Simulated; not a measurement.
# Slab bands of 3 layers of Tl on Au(111)

Aim: the slab bands of 3 layers of Tl on Au(111), with their weight on the outer layers.

Program: an electronic-structure code. Level of theory: plane-wave DFT, PBE, built-in PAW, in the first sound run; inputs show where later runs differ. Results are calculated unless marked as measured.

This is a report of a sequence of runs, with most program output left out.

**1. Set-up**

The cell holds 11 atoms: 8 Au and 3 Tl. Cell: a = 2.885 Å, b = 2.885 Å, c = 41.556 Å, α = 90.0°, β = 90.0°, γ = 60.0°. Vacuum lies along c.

**2. Relaxation**

The structure is relaxed first, because levels and dipoles at a surface follow the positions of the outer atoms.

Input file input.yaml:

```yaml
crystal:
  lattice:
    - [2.8849956672, 0.0, 0.0]
    - [1.4424978336, 2.4984795376, 0.0]
    - [0.0, 0.0, 41.5558909829]
  atoms:
    - { symbol: Au, position: [0.6666666667, 0.6666666667, 0.216575792] }
    - { symbol: Au, position: [0.0, 0.0, 0.2732606336] }
    - { symbol: Au, position: [0.3333333333, 0.3333333333, 0.3299454752] }
    - { symbol: Au, position: [0.6666666667, 0.6666666667, 0.3866303168] }
    - { symbol: Au, position: [0.0, 0.0, 0.4433151584] }
    - { symbol: Au, position: [0.3333333333, 0.3333333333, 0.5] }
    - { symbol: Au, position: [0.6666666667, 0.6666666667, 0.5566848416] }
    - { symbol: Au, position: [0.0, 0.0, 0.6133696832] }
    - { symbol: Tl, position: [0.3333333333, 0.3333333333, 0.6700545248] }
    - { symbol: Tl, position: [0.6666666667, 0.6666666667, 0.7267393664] }
    - { symbol: Tl, position: [0.0, 0.0, 0.783424208] }
kpoints:
  mp_grid: { grid: [18, 18, 1] }
hamiltonian:
  xc: pbe
scf:
  occupations: { method: fermi_dirac, width: 0.1 }
  convergence: { dr2_threshold: 1.0e-08 }
efield:
  axis: 3
  dipole_correction: true
  ramp_position: 0.97
  ramp_width: 0.06
relax:
  f_tol: 0.01
  max_steps: 60
  constraints: [{ sites: [2, 3, 4, 5] }]
output:
  write_potential: true
  write_density: true
  volumetric_format: npy
```

Started as:

```bash
$ dft run input.yaml --threads 4 --pin off --max-ram 12288MiB --backend cpu --events-out ev --progress --plain --runs-dir out
```

Wall time 6.1 min (4 threads of Intel Xeon Platinum 8559C (Emerald Rapids), shared host); peak memory 1.5 GiB; 24 min of CPU time.

Relaxation path:

```
step  energy less that of the first step (eV)  largest force component (eV/Å)
   1                                   0.0000                          3.6470
   2                                  -0.8034                          2.2752
   3                                  -1.3403                          1.6064
   4                                  -1.6955                          1.1465
   5                                  -1.9506                          0.9559
   6                                  -2.1633                          0.7043
   7                                  -2.3438                          0.5803
   8                                  -2.4829                          0.4263
   9                                  -2.5995                          0.3195
  10                                  -2.6979                          0.2404
  11                                  -2.7763                          0.1803
  12                                  -2.8367                          0.1324
  13                                  -2.8808                          0.0928
  14                                  -2.9106                          0.0605
  15                                  -2.9279                          0.0329
  16                                  -2.9335                          0.0548
  17                                  -2.9319                          0.0729
  18                                  -2.9357                          0.0072
  19                                  -2.9359                          0.0046
```

Relaxation step 17 was tried and not accepted.

Forces are held to the 6 operations that the run works with; a distortion that breaks them can't arise in this run.

The atoms that moved most (Å):

```
atom     dx     dy      dz  length
Tl11  0.000  0.000   3.023   3.023
Tl10  0.000  0.000   2.015   2.015
 Tl9  0.000  0.000   0.772   0.772
 Au8  0.000  0.000   0.275   0.275
 Au1  0.000  0.000  -0.256   0.256
 Au7  0.000  0.000   0.111   0.111
 Au2  0.000  0.000  -0.102   0.102
```

This step gave:

```
energy at zero smearing        : -139524.3312 eV
work function, upper face      : 3.493 eV
work function, lower face      : 5.245 eV
dipole along the normal        : 0.06966 e·Å
step between the vacuum levels : -1.752 eV
```

The relaxation took 19 steps and lowered the energy by 2.9 eV; the largest force on the free atoms ends at 0.0046 eV/Å.

The work function of the upper face is 3.49 eV. The program marks this work function as in doubt.

**3. Bands and layer weights**

Projections on the atoms tell how each level spreads over the atomic layers. In a slab this thin or layered, weight on the outer layers doesn't make a level a surface state.

Input file input.yaml:

```yaml
crystal:
  lattice:
    - [2.8849956672, 0.0, 0.0]
    - [1.4424978336, 2.4984795376, 0.0]
    - [0.0, 0.0, 41.5558909829]
  atoms:
    - { symbol: Au, position: [0.6666666667, 0.6666666667, 0.2104258632] }
    - { symbol: Au, position: [0.0, 0.0, 0.2708141871] }
    - { symbol: Au, position: [0.3333333333, 0.3333333333, 0.3299454752] }
    - { symbol: Au, position: [0.6666666667, 0.6666666667, 0.3866303168] }
    - { symbol: Au, position: [0.0, 0.0, 0.4433151584] }
    - { symbol: Au, position: [0.3333333333, 0.3333333333, 0.5] }
    - { symbol: Au, position: [0.6666666667, 0.6666666667, 0.5593476627] }
    - { symbol: Au, position: [0.0, 0.0, 0.6199964596] }
    - { symbol: Tl, position: [0.3333333333, 0.3333333333, 0.6886404167] }
    - { symbol: Tl, position: [0.6666666667, 0.6666666667, 0.7752222924] }
    - { symbol: Tl, position: [0.0, 0.0, 0.8561576535] }
kpoints:
  mp_grid: { grid: [18, 18, 1] }
  band_path:
    path: [[0, 0, 0], [0.5, 0, 0], [0.66666667, 0.33333333, 0], [0, 0, 0]]
    npoints: 24
hamiltonian:
  xc: pbe
scf:
  occupations: { method: fermi_dirac, width: 0.05 }
  convergence: { dr2_threshold: 1.0e-09 }
efield:
  axis: 3
  dipole_correction: true
  ramp_position: 0.97
  ramp_width: 0.06
output:
  fatbands: true
  dos: { projected: true, e_range: [-8, 5] }
  write_potential: true
  write_density: true
  volumetric_format: npy
  elf: true
```

Run time: 78 s. Hardware: 4 threads; peak memory 2.2 GiB.

This step gave:

- energy at zero smearing: -139524.3285 eV
- work function, upper face: 3.478 eV
- work function, lower face: 5.233 eV
- dipole along the normal: 0.06979 e·Å
- step between the vacuum levels: -1.755 eV

The density of states has structure finer than the step of the table below, so its rows give means over 0.25 eV, whole bins alone (the curve runs from -8 to 2 eV). Peaks (eV: height): -4.610: 29.2, -4.480: 26.5, -4.350: 26.3, -4.220: 24.2, -3.050: 26.3, -2.170: 30.9, -1.970: 24.0.

The density of states by energy, zero at the Fermi level; means over each step:

```
energy (eV)  density of states (states/eV a cell)
      -7.75                                  2.06
      -7.50                                  2.46
      -7.25                                  3.67
      -7.00                                  5.39
      -6.75                                  7.86
      -6.50                                  11.9
      -6.25                                  13.1
      -6.00                                  13.4
      -5.75                                  13.6
      -5.50                                  12.9
      -5.25                                  14.0
      -5.00                                  16.3
      -4.75                                  17.6
      -4.50                                  22.8
      -4.25                                  21.7
      -4.00                                  18.3
      -3.75                                  16.6
      -3.50                                  18.1
      -3.25                                  18.1
      -3.00                                  18.6
      -2.75                                  17.1
      -2.50                                  17.5
      -2.25                                  18.8
      -2.00                                  19.9
      -1.75                                  9.23
      -1.50                                  4.28
      -1.25                                  3.63
      -1.00                                  3.40
      -0.75                                  3.37
      -0.50                                  3.62
      -0.25                                  3.59
       0.00                                  4.12
       0.25                                  3.73
       0.50                                  3.62
       0.75                                  3.50
       1.00                                  3.62
       1.25                                  3.87
       1.50                                  3.58
       1.75                                  3.75
```

Projected DOS per atom over height of the atomic layer and energy from the Fermi level. Layers: Au Au Au Au Au Au Au Au Tl Tl Tl from below.

Ten even steps from '_' (0.07 states/eV) to '@' (3.10 states/eV), each cell a mean:
```
________________......
________________......
________________......
________________......
________________......
__________________....
__________________....
..____________________
++******++++==::______
@@##******##%%++..____
@@**++++====####____..
%%************%%______
%%**++++++++**%%______
%%####****##**%%..____
++##%%%%%%%%##@@______
==************++______
--**========++==______
--++++====++++++______
..==++****++==--______
__..::----::....______
____........__________
______________________
```
Columns: height of the atomic layer (Å) from 8.74 to 35.6 (not evenly spaced); rows upwards: energy from the Fermi level (eV) from -7.96 to 1.95.

Shares of the projected weight; 11 atomic layers. Electronic bands along the path, in eV, zero at the Fermi level:

```
  point  band 93  band 94  band 95  band 96  band 97  band 98  band 99  band 100
      Γ    -2.39    -2.39    -2.16    -2.16    -2.02    -2.02    -1.86     -0.46
halfway    -2.15    -1.96    -1.94    -1.46    -0.94    -0.05     0.82      1.64
      M    -1.39    -0.52     0.16     0.63     0.94     1.09     1.12      1.16
halfway    -1.52     1.30     1.42     1.56     1.72     1.93     2.20      2.53
      K     0.40     0.77     0.77     0.99     2.64     2.64     2.65      3.01
halfway    -2.12    -2.03    -1.43    -0.90    -0.45     0.45     1.35      2.10
      Γ    -2.39    -2.39    -2.16    -2.16    -2.02    -2.02    -1.86     -0.46
```

Of the projections kept (top two layers, bottom two layers, interior), the largest for each band there; the rest of the weight can lie on other orbitals:

```
point                 band 93        band 94              band 95              band 96        band 97        band 98        band 99                band 100
    Γ           interior 0.80  interior 0.80        interior 0.56        interior 0.56  interior 0.55  interior 0.55  interior 0.56  bottom two layers 0.51
    M  bottom two layers 1.00  interior 0.66        interior 0.89        interior 0.92  interior 0.91  interior 0.62  interior 1.00           interior 0.77
    K     top two layers 0.65  interior 0.60  top two layers 0.50  top two layers 0.97  interior 0.78  interior 0.99  interior 0.96  bottom two layers 0.54
    Γ           interior 0.80  interior 0.80        interior 0.56        interior 0.56  interior 0.55  interior 0.55  interior 0.56  bottom two layers 0.51
```

Surface states, by row:

```
point  level (eV from the Fermi level)  share on the top two layers  share on the bottom two layers
    Γ                           -0.036                       0.8835                        0.004117
    K                           -2.626                       0.9829                         2.02e-5
    K                           -2.532                       0.9997                         3.03e-6
    K                           0.0371                       0.9736                               0
    K                           0.9903                        0.969                               0
    M                           -2.836                       0.6857                          0.1118
    M                           -2.628                       0.6047                          0.1337
    M                           -1.394                            0                          0.9986
    M                            1.445                            0                          0.7231
```

Electrostatic potential energy in the ca plane at fractional y = 0.000, with atoms of Au and Tl within 0.2 Å of it. With pseudopotentials it is smooth inside the atoms' cores, unlike the true potential.

Values in eV, 5 rows by 16 columns, each cell a mean:
```
  4  11  13  13  12   6 -32 -10  12   9  12  14  11   9  13  -3
 11   0   9   7   2  12  -2   8  10  -4   9  13   4  -1  12   9
 11  -8   6   3  -6  13  11  13   9 -13   7  13   0  -8  12  12
  9   5  11  10   6  10 -15   2  11   2  10  14   7   4  13   6
  2  12  14  14  13   4 -33 -14  12  10  13  14  12  11  13  -6
```
Columns run along c (16.0 Å, from fractional 0.46 to 0.85 of the cell; values clipped at the 3rd and 97th percentile), rows up along a (2.9 Å). Atoms in or near the plane, at fractional coordinates: Au at (0.62, 0.00).

ELF in the ca plane at fractional y = 0.000, with atoms of Au and Tl within 0.2 Å of it. It is the smooth field of the valence electrons, not physical close to the nuclei.

Ten even steps from '0' (0.06) to '9' (0.74), each cell a mean:
```
42122110011221136897632122222100012222111244
32222221122222124666421123333100123333211234
21234421123432112343211234443210134444321123
11345432234543111222211244444310234444321112
11245432234543112222211234444310234444321122
22233321123332123555321233433200133443311134
42222211112221135787531122322100022332211234
52211110011111136898632112221000012222111243
```
Columns run along c (16.0 Å, from fractional 0.46 to 0.85 of the cell), rows up along a (2.9 Å). Atoms in or near the plane, at fractional coordinates: Au at (0.62, 0.00).

Valence density in the ca plane at fractional y = 0.000, with atoms of Au and Tl within 0.2 Å of it. It is the smooth field of the valence electrons, not physical close to the nuclei.

Ten steps, logarithmic in the rise over the least value, from '0' (0 e/Å³) to '9' (13 e/Å³), each cell a mean:
```
52111110011111136998631111111000001111100135
32223221112321124776421122221000012222100024
21234421124432112443211123432100013443210012
11345532234543111222111134442100023444210001
11245432234542112232111134432100013443210011
32233321123332123565311123321000012332100013
42122211112221136888521112211000001221100125
52111110011111137999631111110000001111000136
```
Columns run along c (16.0 Å, from fractional 0.46 to 0.85 of the cell), rows up along a (2.9 Å). Atoms in or near the plane, at fractional coordinates: Au at (0.62, 0.00).

The work function of the upper face is 3.48 eV. The program marks this work function as in doubt.

**4. With spin-orbit coupling**

This step: plane-wave DFT, PBE, fully relativistic PAW with spin-orbit coupling.

Heavy atoms split their bands by spin-orbit coupling, so the bands are run again with fully relativistic files.

input.yaml, the sections that differ from step 3:

```yaml
hamiltonian:
  xc: pbe
  pseudopotentials: { kind: paw_fr }
magnetization:
  noncollinear: true
  spin_orbit: true
scf:
  occupations: { method: fermi_dirac, width: 0.05 }
  convergence: { dr2_threshold: 1.0e-08 }
output:
  fatbands: true
  write_potential: true
  write_density: true
  volumetric_format: npy
kpoints:
  mp_grid: { grid: [18, 18, 1] }
  band_path:
    path: [[0, 0, 0], [0.5, 0, 0], [0.66666667, 0.33333333, 0], [0, 0, 0]]
    npoints: 14
# crystal, efield: as in step 3
```

Elapsed: 7.9 min, on 4 threads; peak memory 7.5 GiB; 31 min of CPU time.

Numbers from this step:

```
energy at zero smearing        : -139931.7040 eV
work function, upper face      : 3.546 eV
work function, lower face      : 5.264 eV
dipole along the normal        : 0.06834 e·Å
step between the vacuum levels : -1.718 eV
```

Shares of the projected weight; 11 atomic layers. The electronic bands at the labelled points (eV, zero at the Fermi level):

```
  point  band 189  band 190  band 191  band 192  band 193  band 194  band 195  band 196
      Γ     -2.23     -2.23     -1.99     -1.99     -1.82     -1.82     -1.77     -1.77
halfway     -1.73     -1.71     -1.34     -1.33     -0.85     -0.85     -0.01     -0.01
      M      0.06      0.06      0.56      0.56      0.84      0.84      0.92      0.92
halfway      1.36      1.37      1.50      1.52      1.66      1.68      1.85      1.88
      K      1.13      1.23      1.25      1.33      2.58      2.59      2.59      2.59
halfway     -1.31     -1.29     -0.81     -0.80     -0.38     -0.38      0.47      0.47
      Γ     -2.23     -2.23     -1.99     -1.99     -1.82     -1.82     -1.77     -1.77
```

Of the projections kept (top two layers, bottom two layers, interior), the largest for each band there; the rest of the weight can lie on other orbitals:

```
point             band 189       band 190             band 191             band 192       band 193       band 194       band 195       band 196
    Γ        interior 0.73  interior 0.73        interior 0.83        interior 0.83  interior 0.51  interior 0.51  interior 0.69  interior 0.69
    M        interior 0.89  interior 0.89        interior 0.91        interior 0.91  interior 0.98  interior 0.98  interior 0.69  interior 0.69
    K  top two layers 0.97  interior 0.92  top two layers 0.94  top two layers 0.99  interior 0.86  interior 0.98  interior 0.91  interior 0.79
    Γ        interior 0.73  interior 0.73        interior 0.83        interior 0.83  interior 0.51  interior 0.51  interior 0.69  interior 0.69
```

Surface states, by row:

```
point  level (eV from the Fermi level)  share on the top two layers  share on the bottom two layers
    Γ                           0.0196                       0.8756                        0.001028
    Γ                           0.0196                       0.8756                        0.001028
    K                           -2.891                            0                          0.9949
    K                            -2.39                       0.9845                         1.11e-5
    K                           -2.384                         0.94                         1.50e-4
    K                           -2.317                       0.9997                         3.03e-6
    K                           -2.297                       0.9997                         4.04e-6
    K                          -0.1521                       0.9446                               0
    K                          -0.1267                         0.99                               0
    K                          -0.0668                       0.9227                               0
    K                           0.0486                       0.9783                               0
    K                            1.128                       0.9227                               0
    K                            1.131                       0.9709                               0
    K                             1.25                       0.9438                               0
    K                            1.328                       0.9897                               0
    M                             1.32                            0                          0.6881
    M                             1.32                            0                          0.6881
```

The work function of the upper face is 3.55 eV. The program marks this work function as in doubt.

(Continued in part 2 of 2.)

[Logs are printed without paths, hosts, clocks, repeated set-up lines and the standing remarks that a program may print on its own settings, such as how far it seeks lower states.]

[Hosts, paths, dates, database ids (printed as entryN), source tags and the programs' standing remarks are cut or masked in the printed files.]

[Maps of the electrostatic potential energy from the program leave out the sawtooth potential of an applied field or a dipole correction, so their vacuum need not be flat; planar profiles and work functions include it.]

[The density of states shown here was stored with 400 of the rows of the run's finer table, so its peaks can read low, often by over a quarter, or be missed, and its means over a window can be off by a tenth or more.]
